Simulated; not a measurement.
# Calculated records

```
! title: The stack of 1T-SnS2 under 1T-PbSTe, shifted by a third of the diagonal between two gates
! method: plane-wave DFT, PBE-D3(BJ), built-in PAW (and 2 further levels or steps)
! program: unnamed code
! settings of one run: cutoff 420 eV, 24×24×1 k-mesh, smearing width 0.02585 eV, 2 layers, stack of 1T-SnS2 under 1T-PbSTe, shifted by a third of the diagonal, gates two, opposite, displacement field 0, distance from the layer to a gate 4.5 Å
! cost: 9 runs, 22 min in all on 4 threads of Arm Neoverse V2, shared host (the runs of this entry)
! gap with uncharged gates: none
! electrostatic distance between the gates: 7.50 Å
! geometric distance between the gates: 19.1 Å
! gap at 3.62 V/nm: none
CELL_PARAMETERS angstrom
3.69517 0.00000 0.00000
-1.84759 3.20011 0.00000
0.00000 0.00000 47.91687
ATOMIC_POSITIONS crystal
S 0.66667 0.33333 0.39443
Sn 0.00000 0.00000 0.42514
S 0.33333 0.66667 0.45630
Te 0.00000 0.00000 0.51885
Pb 0.33333 0.66667 0.57259
S 0.66667 0.33333 0.60557
```

[Logs are printed without paths, hosts, clocks, repeated set-up lines and the standing remarks that a program may print on its own settings, such as how far it seeks lower states.]

[Hosts, paths, dates, database ids (printed as entryN), source tags and the programs' standing remarks are cut or masked in the printed files.]

[Maps of the electrostatic potential energy from the program leave out the sawtooth potential of an applied field or a dipole correction, so their vacuum need not be flat; planar profiles and work functions include it.]
